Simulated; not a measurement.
# TeWS (2H monolayer (Janus)): band edges against the vacuum level, part 2 of 2

How far do hybrids and GW move each band edge of TeWS (2H monolayer (Janus)) on an absolute scale?

Density functionals and G0W0, plane waves, PAW, Coulomb interaction cut off across the vacuum. Known limits of the many-body steps: not at the basis limit; coarse mesh for a sheet; no spin-orbit coupling.

So far. Step 4 (PBE0, 6×6×1 mesh): The gap stands +1.19 eV against PBEsol. Step 5 (G0W0@PBEsol, 109 bands, 6×6×1 mesh): The gap on the mesh goes from 1.37 eV to 2.07 eV, a correction of +0.70 eV. Between the two edge states, bare exchange in place of the xc potential would open the gap by 4.87 eV, and correlation takes back 4.16 eV. The start differs from the 1.34 eV found before because this mesh misses an edge.

**6. G0W0@PBEsol, 275 bands, 6×6×1 mesh**

Level of this step: G0W0 on PBEsol, plane waves, PAW; PAW set soft_1.

Another rung: the empty bands reach about as high as the screening cutoff, so the two stay in balance.

File input.yaml:

```yaml
crystal:
  lattice:
    - [3.3167093228, 0.0, 0.0]
    - [-1.6583546614, 2.8723545305, 0.0]
    - [0.0, 0.0, 30.0]
  atoms:
    - { symbol: W, position: [0.3333333333, 0.6666666667, 0.5071411286] }
    - { symbol: S, position: [0.6666666667, 0.3333333333, 0.5563709437] }
    - { symbol: Te, position: [0.6666666667, 0.3333333333, 0.4436290563] }
  periodic: [true, true, false]
kpoints:
  mp_grid: { grid: [6, 6, 1] }
hamiltonian:
  xc: pbesol
  pseudopotentials: { kind: paw, paw: { folder: soft_1 }, xc_functional: pbe }
scf:
  occupations: { method: fixed }
gw:
  n_empty_bands: 257
  ecut_chi: 54.0
  qp_bands: [v2, c2]
  qp_kpoints: band_edges
  screening: { model: contour_deformation }
```

On the command line:

```sh
$ dft run input.yaml --threads 4 --pin off --max-ram 17510MiB --backend cpu --events-out ev --progress --plain --runs-dir out
```

Numbers of over 12 decimals in the logs are rounded to 6 here.

Output:

```text
[...]
Crystal: 3 atoms, lattice volume = 285.803 Å³
Basis set: ecut = 420 eV, 5657 PW (Γ)
Bands: 22, of which v1, the nominal top of the filled ones, is band 18 counted from 1 (17 counted from 0)
Symmetry: 6 space group operations
[...]
k-points: 7 of 36 (time reversal used)
[...]
1    20     -2.3420   -13.2235    -3.8786   -17.8573  0.7284    -1.5648    -1.5869  root
[...]
6    17     -7.2903   -18.8660     2.4027   -16.3259  0.7110    -7.4276    -7.4277  root
     6    18     -5.3802   -17.8173     0.5667   -17.3424  0.7312    -5.2886    -5.2883  root
     6    19     -3.6986   -15.2264    -3.4983   -19.5152  0.7261    -2.8877    -2.9081  root
     6    20     -2.6184   -13.0126    -3.7301   -17.4595  0.7310    -1.8811    -1.9015  root
[key lines of the parts left out:]
SCF converged after 11 iterations
Free energy (F): -18045.302888 eV
Fermi energy:    -5.085993 eV
```

Run time: 70 s. Hardware: 4 threads of Arm Neoverse V2, shared host; peak memory 2.1 GiB; 4.5 min of CPU time.

Numbers from this step:

```
bands summed                                 : 275
plane waves in the screening matrix          : 209
G0W0 gap on the mesh                         : 2.069 eV
k of the valence top                         : 0, 0, 0
k of the conduction bottom                   : 0.1667, 0.1667, 0
starting gap on the mesh                     : 1.368 eV
least direct G0W0 gap on the computed points : 2.380 eV
```

Against the run with 6×6×1 mesh, 91 empty bands, screening to 27 eV, PAW set soft_1 files, the gap moves by −0.001 eV.

**7. G0W0@PBEsol, 572 bands, 6×6×1 mesh**

Changes to input.yaml since step 6:

```diff
@@ -17,5 +17,6 @@
   occupations: { method: fixed }
+  convergence: { dr2_threshold: 1.0e-10 }
 gw:
-  n_empty_bands: 257
-  ecut_chi: 54.0
+  n_empty_bands: 554
+  ecut_chi: 90.0
   qp_bands: [v2, c2]
```

Output:

```text
[...]
Crystal: 3 atoms, lattice volume = 285.803 Å³
Basis set: ecut = 420 eV, 5657 PW (Γ)
Bands: 22, of which v1, the nominal top of the filled ones, is band 18 counted from 1 (17 counted from 0)
Symmetry: 6 space group operations
[...]
k-points: 7 of 36 (time reversal used)
[...]
1    20     -2.3419   -13.2235    -4.1003   -17.8573  0.7237    -1.7976    -1.8085  root
[...]
6    17     -7.2902   -18.8660     2.1520   -16.3259  0.7064    -7.6794    -7.6782  root
     6    18     -5.3801   -17.8174     0.3418   -17.3425  0.7273    -5.5136    -5.5132  root
     6    19     -3.6985   -15.2265    -3.7347   -19.5152  0.7206    -3.1355    -3.1446  root
     6    20     -2.6183   -13.0126    -3.9297   -17.4595  0.7270    -2.0911    -2.1011  root
[key lines of the parts left out:]
SCF converged after 14 iterations
Free energy (F): -18045.302888 eV
Fermi energy:    -5.085951 eV
```

The job ended after 5.7 min (4 threads; peak memory 5.6 GiB).

This step gave:

- bands summed: 572
- plane waves in the screening matrix: 593
- G0W0 gap on the mesh: 2.074 eV
- k of the valence top: 0, 0, 0
- k of the conduction bottom: 0.1667, 0.1667, 0
- starting gap on the mesh: 1.368 eV
- least direct G0W0 gap on the computed points: 2.369 eV

Against the run with 6×6×1 mesh, 257 empty bands, screening to 54 eV, PAW set soft_1 files, the gap moves by +0.005 eV.

**8. G0W0@PBEsol, 1035 bands, 6×6×1 mesh**

Changes to input.yaml since step 7:

```diff
@@ -17,6 +17,5 @@
   occupations: { method: fixed }
-  convergence: { dr2_threshold: 1.0e-10 }
 gw:
-  n_empty_bands: 554
-  ecut_chi: 90.0
+  n_empty_bands: 1017
+  ecut_chi: 135.0
   qp_bands: [v2, c2]
```

Output:

```text
[...]
Crystal: 3 atoms, lattice volume = 285.803 Å³
Basis set: ecut = 420 eV, 5657 PW (Γ)
Bands: 22, of which v1, the nominal top of the filled ones, is band 18 counted from 1 (17 counted from 0)
Symmetry: 6 space group operations
[...]
k-points: 7 of 36 (time reversal used)
[...]
1    20     -2.3420   -13.2235    -4.2449   -17.8573  0.7222    -1.9475    -1.9531  root
[...]
6    17     -7.2903   -18.8660     1.9982   -16.3259  0.7043    -7.8365    -7.8321  root
     6    18     -5.3802   -17.8173     0.2055   -17.3424  0.7257    -5.6513    -5.6496  root
     6    19     -3.6986   -15.2264    -3.8763   -19.5152  0.7176    -3.2814    -3.2862  root
     6    20     -2.6184   -13.0126    -4.0576   -17.4595  0.7256    -2.2238    -2.2291  root
[key lines of the parts left out:]
SCF converged after 11 iterations
Free energy (F): -18045.302888 eV
Fermi energy:    -5.085993 eV
```

It took 25 min on 4 threads; peak memory 12 GiB; 1.6 h of CPU time.

This step gave:

- bands summed: 1035
- plane waves in the screening matrix: 1023
- G0W0 gap on the mesh: 2.086 eV
- k of the valence top: 0, 0, 0
- k of the conduction bottom: 0.1667, 0.1667, 0
- starting gap on the mesh: 1.368 eV
- least direct G0W0 gap on the computed points: 2.363 eV

Against the run with 6×6×1 mesh, 554 empty bands, screening to 90 eV, PAW set soft_1 files, the gap moves by +0.012 eV.

**9. Edges on one scale**

Energies in eV below the vacuum level of the top face. Times are wall times on 4 threads of Arm Neoverse V2, shared host, good to a factor of about two.

| level | mesh | ionisation potential | electron affinity | difference | time |
| --- | --- | --- | --- | --- | --- |
| PBEsol | 6×6×1 | 5.77 | 4.43 | 1.34 | 3.6 s |
| HSE06 | 6×6×1 | 6.17 | 4.32 | 1.85 | 52 s |
| PBE0 | 6×6×1 | 6.53 | 4.00 | 2.53 | 52 s |
| G0W0@PBEsol, 109 bands | 6×6×1 | 5.44 | 3.37 | 2.07 | 19 s |
| G0W0@PBEsol, 275 bands | 6×6×1 | 5.78 | 3.71 | 2.07 | 70 s |
| G0W0@PBEsol, 572 bands | 6×6×1 | 6.00 | 3.93 | 2.07 | 5.7 min |
| G0W0@PBEsol, 1035 bands | 6×6×1 | 6.15 | 4.06 | 2.09 | 25 min |

**10. Summary of results**

| Item | Value |
| --- | --- |
| PBEsol | IP 5.77 eV, EA 4.43 eV |
| HSE06 | IP 6.17 eV, EA 4.32 eV |
| PBE0 | IP 6.53 eV, EA 4.00 eV |
| G0W0@PBEsol, 1035 bands (short of the band limit) | IP 6.15 eV, EA 4.06 eV |
| estimated G0W0 limit | IP 6.32 eV, EA 4.22 eV |
| known limits | not at the basis limit; coarse mesh for a sheet; no spin-orbit coupling |

In words: From 109 to 1035 bands the ionisation potential grows by +0.71 eV while the gap changes by +0.02 eV. A line in one over the bands estimates limits of 6.32 eV and 4.22 eV; the pair below gives 6.21 eV for the first, so the estimate is still climbing and is likely low. The sheet has a dipole: the vacuum levels of its two faces differ (by 1.38 eV in one of the runs), so the bottom face's values shift. Absolute G0W0 levels, the valence edge above all, usually converge more slowly with bands than the gap, and all values hold for this one mesh. The mesh in the plane is coarse for a sheet; gap and any exciton binding can still move on denser ones. The many-body steps are scalar-relativistic: spin-orbit coupling is not in them.

[Paths, hosts, dates, memory and timing lines, banners, echoed tables and standing remarks are left out of the program output.]

[Logs are printed without paths, hosts, clocks, repeated set-up lines and the standing remarks that a program may print on its own settings, such as how far it seeks lower states.]

[Runs of the session that timed out or met a known fault of the program may be left out.]

[Cells called generated may have been cut or substituted from an entry of the Crystallography Open Database or the Materials Project.]

[Hosts, paths, dates, database ids (printed as entryN), source tags and the programs' standing remarks are cut or masked in the printed files.]
